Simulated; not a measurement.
# Cs on Al(100), ontop start, 2x2 cell: work function, bands and core levels, part 3 of 5

Wanted: core-level shifts and unfolded surface bands for Cs on Al(100), ontop start, 2x2 cell. Spin–orbit coupling is left out of the bands throughout.

DFT, PBE, plane-wave PAW, default files, scalar-relativistic.

So far, work function, upper face (eV): step 2 (the clean face) 4.27; step 3 (relaxation) 1.86.

**4. Layer-resolved bands, DOS and potential**

This is the main run. States are solved along the surface zone's path and weighed by where they lie along the normal, since photoemission sees the top layers. The cell holds 4 small cells, so the bands are unfolded.

Input file input.yaml:

```yaml
crystal:
  lattice:
    - [5.713422792, 0.0, 0.0]
    - [0.0, 5.713422792, 0.0]
    - [0.0, 0.0, 26.53]
  atoms:
    - { symbol: Cs, position: [8.39056e-05, 0.0, 0.7119521655] }
    - { symbol: Al, position: [4.37367e-05, 0.0, 0.5829750992] }
    - { symbol: Al, position: [0.5000662628, 0.0, 0.5913424452] }
    - { symbol: Al, position: [2.7981e-06, 0.5, 0.5913434194] }
    - { symbol: Al, position: [0.4999934057, 0.5, 0.5927303172] }
    - { symbol: Al, position: [0.2529973958, 0.2529810632, 0.5113761294] }
    - { symbol: Al, position: [0.7470292207, 0.2529904189, 0.5113634175] }
    - { symbol: Al, position: [0.2529973958, 0.7470189368, 0.5113761294] }
    - { symbol: Al, position: [0.7470292207, 0.7470095811, 0.5113634175] }
    - { symbol: Al, position: [0.0, 0.0, 0.434979269] }
    - { symbol: Al, position: [0.5, 0.0, 0.434979269] }
    - { symbol: Al, position: [0.0, 0.5, 0.434979269] }
    - { symbol: Al, position: [0.5, 0.5, 0.434979269] }
    - { symbol: Al, position: [0.25, 0.25, 0.35883905] }
    - { symbol: Al, position: [0.75, 0.25, 0.35883905] }
    - { symbol: Al, position: [0.25, 0.75, 0.35883905] }
    - { symbol: Al, position: [0.75, 0.75, 0.35883905] }
    - { symbol: Al, position: [0.0, 0.0, 0.282698832] }
    - { symbol: Al, position: [0.5, 0.0, 0.282698832] }
    - { symbol: Al, position: [0.0, 0.5, 0.282698832] }
    - { symbol: Al, position: [0.5, 0.5, 0.282698832] }
kpoints:
  mp_grid: { grid: [8, 8, 1] }
scf:
  occupations: { method: fermi_dirac, width: 0.05 }
  n_extra_bands: 25
hamiltonian:
  xc: pbe
  pseudopotentials: { kind: paw }
output:
  forces: true
  write_potential: true
  volumetric_format: []
  efg: { contact_densities: true }
  dos:
    projected:
      site_lists:
        adsorbate: [0]
        layer_1: [1, 2, 3, 4]
        layer_2: [5, 6, 7, 8]
        layer_3: [9, 10, 11, 12]
        other_layers: [13, 14, 15, 16, 17, 18, 19, 20]
    de: 0.05
    e_range: [-30, 12]
    method: { smearing: { sigma: 0.15, scheme: gaussian } }
  eigenstates:
    kpoints:
      - [0.0, 0.0, 0.0]
      - [-0.07142857, -0.07142857, 0.0]
      - [-0.14285714, -0.14285714, 0.0]
      - [-0.21428571, -0.21428571, 0.0]
      - [-0.28571429, -0.28571429, 0.0]
      - [-0.35714286, -0.35714286, 0.0]
      # [... 24 more points ...]
      - [0.0, -0.2, 0.0]
      - [0.0, -0.1, 0.0]
    e_range: [-8.0, 4.0]
    unfold:
      supercell_matrix: [[2, 0, 0], [0, 2, 0], [0, 0, 1]]
      layers:
        axis: 3
        edges: [0.131926, 0.34772, 0.437712, 0.556939, 0.652339, 0.862723]
efield:
  axis: 3
  dipole_correction: true
```

Launch:

```sh
dft run input.yaml --threads 4 --pin off --max-ram 12288MiB --backend cpu --events-out ev --progress --plain --runs-dir out
```

Numbers of over 12 decimals in the logs are rounded to 6 here.

The log of the run:

```text
[...]
Cs: output.efg is read without spin–orbit coupling, which moves field gradients at and beside such atoms by some per cent and up to a factor of two; PAW files take it under magnetization.noncollinear and magnetization.spin_orbit
[...]
Crystal: 21 atoms, lattice volume = 866.024 Å³
Basis set: ecut = 420 eV, 17021 PW (Γ), exchange–correlation on 80×80×360 points (8 copies of the dense FFT grid, shifted against one another)
Bands: 60, of which v1, the nominal top of the filled ones, is band 35 counted from 1 (34 counted from 0)
Symmetry: 2 space group operations
[...]
k-points: 25 of 64 (time reversal used)
[...]
SCF iter   1: F=—  HF=-16417.738965 eV  |F-HF|=—  |Δ(HF+E_count)|=         —  Δρ=1.48e-3  dr2=8.14e-1  ethr=1.77e-3  p=0.473 e·Å  D=9.87e-2 V/Å  ΔV_dip=-2.62 eV  dr2_dipole=1.56e-2  V_vac-E_F(+/−)=1.50/4.13 eV  ⟨swp⟩=15.5  Hψ=13126  notcnv=0  defer=123
[...]
SCF iter   9: F=-16417.706717 eV  HF=-16417.706717 eV  |F-HF|=4.93e-9  |Δ(HF+E_count)|=   4.94e-8  Δρ=6.35e-7  dr2=2.15e-8  ethr=1.45e-10  p=0.445 e·Å  D=9.29e-2 V/Å  ΔV_dip=-2.46 eV  dr2_dipole=4.70e-9  V_vac-E_F(+/−)=1.86/4.32 eV  ⟨swp⟩=34.7  Hψ=15526  notcnv=0
[...]
SCF 1 converged in 9 iterations: F = -16417.706717 eV  dr2 = 2.15e-8
[...]
efield: sawtooth ramp at fractional position 0.9473 (kept from the solve that this one continues, or follows in the run), width 0.1000; the density the first Hamiltonian is built on has a dipole p = 0.445 e·Å; the dipole correction subtracts the counter field D = 9.29e-2 V/Å, which shifts the + side's vacuum level by -2.46 eV against the − side's; the planar-averaged density in the ramp window peaks in size at 1.0e-4 e/Å³
[...]
SCF converged after 9 iterations
Free energy (F): -16417.706717 eV
[...]
Internal energy: -16417.613219 eV  (E = F + TS)
E sigma→0 (E₀):  -16417.659968 eV
Entropy (-TS):   -0.093498 eV (-4.452 meV/atom)
Fermi energy:    1.788763 eV
Dipole field:    D = 0.092922 V/Å  (p = 0.444719 e·Å, saw-weighted, corrected)
Work function:   Φ+ = 1.8563 eV (in doubt: plateau slope 1.5e-2 eV/Å)   Φ− = 4.3248 eV
[...]
--- Forces (eV/Å), atoms counted from 1 ---
  atom   1  Cs     0.00002673     0.00000000     0.00321555
  atom   2  Al    -0.00056582     0.00000000    -0.05159476
  atom   3  Al    -0.00013622     0.00000000    -0.03542166
  atom   4  Al    -0.00026905     0.00000000    -0.03545177
  atom   5  Al     0.00037830     0.00000000    -0.03116887
  atom   6  Al    -0.01651935    -0.01640636     0.10157082
  atom   7  Al     0.01670359    -0.01691731     0.10305468
  atom   8  Al    -0.01651935     0.01640636     0.10157082
  atom   9  Al     0.01670359     0.01691731     0.10305468
  atom  10  Al     0.00027139     0.00000000     0.08455820
  atom  11  Al    -0.00021485     0.00000000     0.01808627
  atom  12  Al     0.00043597     0.00000000     0.01804891
  atom  13  Al    -0.00031761     0.00000000    -0.05590695
  atom  14  Al     0.01275017     0.01276106     0.04842259
  atom  15  Al    -0.01274976     0.01274281     0.04844109
  atom  16  Al     0.01275017    -0.01276106     0.04842259
  atom  17  Al    -0.01274976    -0.01274281     0.04844109
  atom  18  Al    -0.00002389     0.00000000    -0.13717303
  atom  19  Al     0.00003403     0.00000000    -0.12840928
  atom  20  Al     0.00000505     0.00000000    -0.12840907
  atom  21  Al     0.00000672     0.00000000    -0.12388511
  max |Σ_I F_I| component: 5.33e-4 eV/Å
--- PAW observables at the nuclei: V_zz in 10²¹ V/m², potentials from the cell's mean, atoms counted from 1 ---
  atom   1  Cs V_zz =    -2.802150   η = 0.0000   by run symmetry: allowed
            electrostatic potential = -9366.714822 V   contact ρ = 1900615.284925 e/Å³
  atom   2  Al V_zz =    -0.083405   η = 0.0006   by run symmetry: allowed
            electrostatic potential = -1222.600635 V   contact ρ = 10088.754604 e/Å³
  atom   3  Al V_zz =    +0.404469   η = 0.8290   by run symmetry: allowed
            electrostatic potential = -1222.261519 V   contact ρ = 10089.476121 e/Å³
  atom   4  Al V_zz =    +0.404478   η = 0.8290   by run symmetry: allowed
            electrostatic potential = -1222.261508 V   contact ρ = 10089.476223 e/Å³
  atom   5  Al V_zz =    +0.826734   η = 0.0000   by run symmetry: allowed
            electrostatic potential = -1222.182329 V   contact ρ = 10089.591291 e/Å³
  atom   6  Al V_zz =    -0.379609   η = 0.2680   by run symmetry: allowed
            electrostatic potential = -1222.258620 V   contact ρ = 10086.779580 e/Å³
  atom   7  Al V_zz =    -0.379059   η = 0.2676   by run symmetry: allowed
            electrostatic potential = -1222.258625 V   contact ρ = 10086.779668 e/Å³
  atom   8  Al V_zz =    -0.379609   η = 0.2680   by run symmetry: allowed
            electrostatic potential = -1222.258620 V   contact ρ = 10086.779580 e/Å³
  atom   9  Al V_zz =    -0.379059   η = 0.2676   by run symmetry: allowed
            electrostatic potential = -1222.258625 V   contact ρ = 10086.779668 e/Å³
  atom  10  Al V_zz =    +0.308299   η = 0.0000   by run symmetry: allowed
            electrostatic potential = -1222.346487 V   contact ρ = 10087.226432 e/Å³
  atom  11  Al V_zz =    +0.118983   η = 0.6558   by run symmetry: allowed
            electrostatic potential = -1222.368335 V   contact ρ = 10087.074879 e/Å³
  atom  12  Al V_zz =    +0.118961   η = 0.6559   by run symmetry: allowed
            electrostatic potential = -1222.368341 V   contact ρ = 10087.074860 e/Å³
  atom  13  Al V_zz =    +0.157534   η = 0.0000   by run symmetry: allowed
            electrostatic potential = -1222.361462 V   contact ρ = 10087.092021 e/Å³
  atom  14  Al V_zz =    -0.215143   η = 0.0050   by run symmetry: allowed
            electrostatic potential = -1222.300403 V   contact ρ = 10086.730138 e/Å³
  atom  15  Al V_zz =    -0.215211   η = 0.0053   by run symmetry: allowed
            electrostatic potential = -1222.300411 V   contact ρ = 10086.730089 e/Å³
  atom  16  Al V_zz =    -0.215143   η = 0.0050   by run symmetry: allowed
            electrostatic potential = -1222.300403 V   contact ρ = 10086.730138 e/Å³
  atom  17  Al V_zz =    -0.215211   η = 0.0053   by run symmetry: allowed
            electrostatic potential = -1222.300411 V   contact ρ = 10086.730089 e/Å³
  atom  18  Al V_zz =    +1.054797   η = 0.0000   by run symmetry: allowed
            electrostatic potential = -1222.301119 V   contact ρ = 10089.760955 e/Å³
  atom  19  Al V_zz =    +0.927792   η = 0.0502   by run symmetry: allowed
            electrostatic potential = -1222.313388 V   contact ρ = 10089.720949 e/Å³
  atom  20  Al V_zz =    +0.927792   η = 0.0502   by run symmetry: allowed
            electrostatic potential = -1222.313388 V   contact ρ = 10089.720945 e/Å³
  atom  21  Al V_zz =    +0.902940   η = 0.0000   by run symmetry: allowed
            electrostatic potential = -1222.315692 V   contact ρ = 10089.734459 e/Å³
--- Band table (eV; the first three rows and the last of 25) ---
  k-point 0: bands = [... 31 lower, 0.5714, 1.2451, 1.4274, 1.4274, 1.5082, 1.6366, 1.6723, 1.7085, ... 21 higher]
  k-point 1: bands = [... 31 lower, 0.9278, 0.9992, 1.1816, 1.2480, 1.5932, 1.7232, 1.9382, 2.2957, ... 21 higher]
  k-point 2: bands = [... 31 lower, 0.3533, 1.6947, 1.7977, 1.8588, 1.9437, 2.1106, 2.2340, 2.3480, ... 21 higher]
  k-point 24: bands = [... 31 lower, 1.6839, 2.1154, 2.1154, 2.1534, 2.1789, 2.6778, 2.7101, 2.7101, ... 21 higher]
```

Elapsed: 95 s, on 4 threads of Intel Xeon 6975P-C (Granite Rapids), shared host; peak memory 2.7 GiB; 6.1 min of CPU time.

In the SCF lines HF is the Harris–Foulkes energy and dr2 the Hartree energy of the density residual, in eV; the loop may stop once dr2 is under the threshold and the program's other checks hold. Hψ counts applications of the Hamiltonian.

This step gave:

```yaml
free_energy: -16417.7067 eV
energy_at_zero_smearing: -16417.6600 eV
smearing_term_ts: 0.09350 eV
fermi_energy: 1.789 eV
share_of_occupied_states_in_no_projected_shell: 0.0137 of the occupied states in the window
dos_at_the_fermi_level: 11.13 states/eV/cell
work_function_upper_face: 1.856 eV
work_function_lower_face: 4.324 eV
```

A(k,E), total over k along the path and E. Zero: Fermi level.

Ten even steps from '_' (0.01 eV⁻¹) to '@' (4.95 eV⁻¹), each cell a mean:
```
==++##++....==--..%%==----------++::..++::==::--........--++@@====##==
----::==::++++::##==++==..::::::..==++..::::::::--::------::++==**..--
..::==++##==..++==::--::..______..--::::==..::..::::::::::..##%%==....
##++##++--..--++++++++..::::::::::==------::....::::::....------..**##
**++==--__==++--==++..::::::::::::--====..::__++......----::::****##**
..++--..++++++--..::::..........__..==..__..::__----::..--..__..##--..
==::****++--------____::::......::::::----....__::::--::______==##++==
@@@@++..--++::==..________..::..______....::::::....________==::..**@@
--++--++--::--__::..__________________==----..::________..==::__..%%--
##======..----____..::______________::::--__::::____..--++::__..++..##
==::==::**____--______::::......::::____::--::__====++--..____**__++==
++**--::________--________..::..________==--..__::::..______**__--::++
....__--__::______--__________________--__..__++________::**__::--**..
__::--______::______::::__________::::____::++..____::++++__..++++____
____..__--____..______..::::::::::..______..::__****++..__::++--..____
____::--__..__::__________________________::--==________--++::--______
______..__..____::______________________::____--....--**----==________
______::::__--____::..______________..::____----++++--..++--__________
________..::__::____..::..______..::..____::__::::--++**..____________
________....__....______::::::::::______....__::++==..________________
__________----__....__________________..::__--::______________________
______________::__..::______________::..__::__________________________
```
Columns: k along the path (Å⁻¹) from 0 to 3.75; rows upwards: E (eV) from -7.7 to 3.28.

A(k,E), top over k along the path and E. Zero: Fermi level.

Ten even steps from '0' (0.00 eV⁻¹) to '9' (1.10 eV⁻¹), each cell a mean:
```
22643322132333333323456534356654332
11133553232223332132244453332222211
00113348324421112333354222212111100
00101125733234444333873111221111000
00000100492333334439410211011110000
00000000029323331393000000001100000
00000000001895459810000000110000000
00000000000026762000000000000000000
00000000000000000000000000000000000
00000000000000000000000000000000000
00000000000000000000000000000000000
00000000000000000000000000000000000
00000000000000000000000000000000000
00000000000000000000000000000000000
00000000000000000000000000000000000
00000000000000000000000000000000000
00000000000000000000000000000000000
00000000000000000000000000000000000
00000000000000000000000000000000000
00000000000000000000000000000000000
00000000000000000000000000000000000
00000000000000000000000000000000000
```
Columns: k along the path (Å⁻¹) from 0 to 3.75; rows upwards: E (eV) from -7.7 to 3.28.

A(k,E), middle over k along the path and E. Zero: Fermi level.

Ten even steps from '0' (0.00 eV⁻¹) to '9' (1.53 eV⁻¹), each cell a mean:
```
33440032064110004002020100001382253
11131331633400000320110011111142411
02355203321000000201301011111088310
53742023355000000322100011100223155
54320343430111001131010300122118655
15315453120000000020011022212101731
42554442400000000023200012210003954
99414525100000000001112110000031169
45464340110000000004220200001320194
95441420011000000011302100124100419
52326002000111011100322033420004065
77420000200001110000330021000040427
22120200020000000002010400001402482
03300020002100000120035000143016710
00102001000022222100012044410264200
00330101000000000000024400004634000
00011100200000000000200211474460000
00033020021000000012002466427500000
00002201001210001210010234782000000
00002100100012221000110265200000000
00000430110000000001103300000000000
00000013012000000021031100000000000
```
Columns: k along the path (Å⁻¹) from 0 to 3.75; rows upwards: E (eV) from -7.7 to 3.28.

A(k,E), bottom over k along the path and E. Zero: Fermi level.

Ten even steps from '0' (0.00 eV⁻¹) to '9' (1.52 eV⁻¹), each cell a mean:
```
24640032072213322002020200002494362
22241331623100000330111122333333512
12336303311000000111301032222148511
64753124243011111222100133321322166
65330552310111111132020511132213666
15116653000000100010013133213100631
42564233100000000013311022320003454
97412423100000000001132211000032059
24243220220000000003331200000320162
53341120023000000032302100024201505
42313003000332123300133033430006054
24210000300002220000331022000160312
01030200030000000003000500002602330
01300020002200000220015100255015200
00003001000133232100001066510252000
00130101000000000000021400004511000
00000200200000000000200311363120000
00012030021000000012003165312100000
00001202001210001210020211230000000
00000101100012221000110222100000000
00000130110000000001203100000000000
00000003012000000021020000000000000
```
Columns: k along the path (Å⁻¹) from 0 to 3.75; rows upwards: E (eV) from -7.7 to 3.28.

Peaks of A(k,E) at the labelled points: for each region the eleven nearest the zero at most, each over 6 % of that point's highest, less those above the energy where the solved bands run out; weight and spread sum the levels within three half widths or 0.3 eV, so near peaks share levels. Peaks of the spectral function, the first 40 of 106 rows:

| point | weight on | E (eV) | A (1/eV) | weight near the peak | rms spread of levels (eV) |
| --- | --- | --- | --- | --- | --- |
| M | total | -2.6 | 6.483 | 1.997 | 0.01 |
| M | total | -1.72 | 6.768 | 2.001 | 0.022 |
| M | total | -1.26 | 5.937 | 1.996 | 0.041 |
| M | total | -0.36 | 7.682 | 4.029 | 0.165 |
| M | total | -0.1 | 4.27 | 3.045 | 0.132 |
| M | total | 0.98 | 4.002 | 1.842 | 0.138 |
| M | total | 1.42 | 7.726 | 2.967 | 0.08 |
| M | total | 2.46 | 2.644 | 0.777 | 0.04 |
| M | total | 2.86 | 1.434 | 0.29 | 0 |
| M | total | 3.34 | 5.54 | 1.962 | 0.043 |
| M | top | -0.28 | 0.132 | 0.05 | 0.087 |
| M | top | 0.8 | 0.065 | 0.028 | 0.131 |
| M | top | 1.42 | 0.137 | 0.057 | 0.091 |
| M | top | 1.74 | 0.083 | 0.029 | 0.137 |
| M | top | 2.32 | 0.181 | 0.087 | 0.086 |
| M | top | 2.46 | 0.201 | 0.087 | 0.086 |
| M | middle | -2.6 | 2.621 | 0.81 | 0.006 |
| M | middle | -1.72 | 2.418 | 0.707 | 0.014 |
| M | middle | -1.26 | 2.413 | 0.825 | 0.041 |
| M | middle | -0.52 | 1.704 | 0.838 | 0.091 |
| M | middle | -0.36 | 1.9 | 1.165 | 0.181 |
| M | middle | -0.08 | 1.308 | 0.779 | 0.138 |
| M | middle | 0.98 | 1.037 | 0.459 | 0.134 |
| M | middle | 1.42 | 1.827 | 0.699 | 0.08 |
| M | middle | 2.46 | 0.411 | 0.108 | 0.023 |
| M | middle | 2.86 | 0.343 | 0.071 | 0 |
| M | middle | 3.32 | 1.472 | 0.519 | 0.042 |
| M | bottom | -2.6 | 0.955 | 0.288 | 0.001 |
| M | bottom | -1.72 | 2.081 | 0.636 | 0.025 |
| M | bottom | -1.28 | 0.958 | 0.29 | 0.04 |
| M | bottom | -0.36 | 2.404 | 1.294 | 0.169 |
| M | bottom | -0.08 | 1.51 | 1.013 | 0.136 |
| M | bottom | 0.98 | 1.307 | 0.569 | 0.131 |
| M | bottom | 1.42 | 2.065 | 0.799 | 0.081 |
| M | bottom | 2.46 | 0.802 | 0.231 | 0.015 |
| M | bottom | 2.84 | 0.404 | 0.089 | 0 |
| M | bottom | 3.36 | 1.037 | 0.352 | 0.042 |
| Γ | total | -6.46 | 3.1 | 0.994 | 0.017 |
| Γ | total | -4.1 | 2.592 | 0.99 | 0.066 |
| Γ | total | -2.26 | 2.787 | 0.987 | 0.038 |

The DOS has structure finer than the step of the table below, so its rows give means over 1 eV, whole bins alone (the curve runs from -25.6 to 3.08 eV). Peaks (eV: height): total -10.5: 21.8, -2.9: 9.59, -0.7: 11.1, 1.7: 17.3; Al 3p -0.6: 7.95, 0.7: 7.22, 1.7: 9.34, 2.5: 7.25; Al 3s -3.9: 3.40, -2.9: 3.27, -0.7: 2.83, 1.7: 3.51; Cs 5p -10.5: 19.9; Cs 6p* 1.9: 4.93.

* holds the states left over by the projection beside any projected weight of its own. Table of DOS by E, zero at the Fermi level; means over each step; values in states/eV/cell:

| E (eV) | total | Al 3p | Al 3s | Cs 5p | Cs 6p* | Cs 6s | Cs 5s |
| --- | --- | --- | --- | --- | --- | --- | --- |
| -25 | 0 | 0 | 0 | 0 | 0 | 0 | 0 |
| -24 | 1.77 | 0.0292 | 9.3e-4 | 7.4e-4 | 0 | 0.00168 | 1.74 |
| -23 | 0.230 | 0.00379 | 1.2e-4 | 9.6e-5 | 0 | 2.2e-4 | 0.226 |
| -22 | 0 | 0 | 0 | 0 | 0 | 0 | 0 |
| -21 | 0 | 0 | 0 | 0 | 0 | 0 | 0 |
| -20 | 0 | 0 | 0 | 0 | 0 | 0 | 0 |
| -19 | 0 | 0 | 0 | 0 | 0 | 0 | 0 |
| -18 | 0 | 0 | 0 | 0 | 0 | 0 | 0 |
| -17 | 0 | 0 | 0 | 0 | 0 | 0 | 0 |
| -16 | 0 | 0 | 0 | 0 | 0 | 0 | 0 |
| -15 | 0 | 0 | 0 | 0 | 0 | 0 | 0 |
| -14 | 0 | 0 | 0 | 0 | 0 | 0 | 0 |
| -13 | 0 | 0 | 0 | 0 | 0 | 0 | 0 |
| -12 | 0 | 0 | 0 | 0 | 0 | 0 | 0 |
| -11 | 3.23 | 0.142 | 0.307 | 2.78 | 9.0e-4 | 0.00322 | 0 |
| -10 | 5.05 | 0.948 | 0.977 | 3.11 | 0.00290 | 0.00630 | 0 |
| -9 | 2.81 | 1.66 | 1.14 | 0.00581 | 0.00672 | 0.00355 | 0 |
| -8 | 3.92 | 2.46 | 1.44 | 0 | 0.0182 | 0.00749 | 0 |
| -7 | 4.30 | 2.79 | 1.48 | 0 | 0.0210 | 0.00394 | 0 |
| -6 | 5.78 | 3.72 | 2.01 | 0 | 0.0398 | 0.0107 | 0 |
| -5 | 5.95 | 3.86 | 2.03 | 0 | 0.0515 | 0.00596 | 0 |
| -4 | 6.72 | 4.25 | 2.35 | 0 | 0.0924 | 0.0187 | 0 |
| -3 | 7.34 | 4.82 | 2.38 | 0 | 0.125 | 0.0187 | 0 |
| -2 | 8.48 | 6.00 | 2.27 | 0 | 0.163 | 0.0524 | 0 |
| -1 | 9.03 | 6.40 | 2.30 | 0 | 0.281 | 0.0369 | 0 |
| 0 | 9.42 | 5.90 | 2.26 | 0 | 0.559 | 0.704 | 0 |
| 1 | 11.2 | 6.36 | 2.39 | 0 | 1.85 | 0.615 | 0 |
| 2 | 13.8 | 6.90 | 2.58 | 0 | 4.11 | 0.251 | 0 |

This run's widths, added to any smearing of the DOS itself: Gaussian 0.35 eV, Lorentzian 0.1 eV plus 0.03 an eV of depth. Table of intensity by binding energy, zero at the Fermi level; values in % of the maximum within 13 eV:

| binding energy (eV) | 21.2 eV | 40.8 eV | 250 eV | 1486.7 eV | 9251.7 eV |
| --- | --- | --- | --- | --- | --- |
| -1 | 0.0749 | 0.235 | 0.639 | 0.257 | 0.172 |
| 0 | 0.808 | 5.23 | 15.8 | 5.56 | 3.39 |
| 1 | 1.39 | 9.10 | 28.0 | 9.46 | 5.01 |
| 2 | 1.36 | 8.88 | 27.4 | 9.32 | 4.95 |
| 3 | 1.42 | 8.80 | 27.7 | 10.3 | 5.62 |
| 4 | 1.40 | 8.29 | 26.4 | 10.2 | 5.66 |
| 5 | 1.22 | 6.76 | 21.6 | 8.33 | 4.62 |
| 6 | 1.23 | 6.24 | 19.8 | 7.77 | 4.38 |
| 7 | 1.23 | 5.07 | 15.6 | 6.30 | 3.67 |
| 8 | 1.70 | 5.29 | 15.4 | 6.70 | 4.17 |
| 9 | 3.45 | 5.87 | 13.0 | 7.14 | 5.34 |
| 10 | 30.5 | 31.7 | 35.5 | 32.6 | 31.7 |
| 11 | 28.5 | 28.6 | 29.1 | 28.8 | 28.7 |
| 12 | - | 2.92 | 3.15 | 2.98 | 2.96 |
| 13 | - | 1.06 | 1.23 | 1.11 | 1.11 |
| 14 | - | 0.554 | 0.698 | 0.608 | 0.625 |
| 15 | - | 0.344 | 0.480 | 0.405 | 0.437 |
| 16 | - | 0.238 | 0.379 | 0.312 | 0.360 |
| 17 | - | 0.178 | 0.338 | 0.272 | 0.343 |
| 18 | - | 0.143 | 0.340 | 0.269 | 0.374 |
| 19 | - | 0.124 | 0.393 | 0.308 | 0.467 |
| 20 | - | 0.120 | 0.533 | 0.415 | 0.679 |
| 21 | - | 0.141 | 0.896 | 0.696 | 1.20 |
| 22 | - | 0.246 | 2.13 | 1.65 | 2.95 |
| 23 | - | 1.06 | 11.0 | 8.51 | 15.4 |
| 24 | - | 1.97 | 20.8 | 16.2 | 29.3 |
| 25 | - | 0.317 | 3.08 | 2.39 | 4.31 |

(Continued in part 4 of 5.)

[Logs are printed without paths, hosts, clocks, repeated set-up lines and the standing remarks that a program may print on its own settings, such as how far it seeks lower states.]

[Hosts, paths, dates, database ids (printed as entryN), source tags and the programs' standing remarks are cut or masked in the printed files.]

[Maps of the electrostatic potential energy from the program leave out the sawtooth potential of an applied field or a dipole correction, so their vacuum need not be flat; work functions include it.]
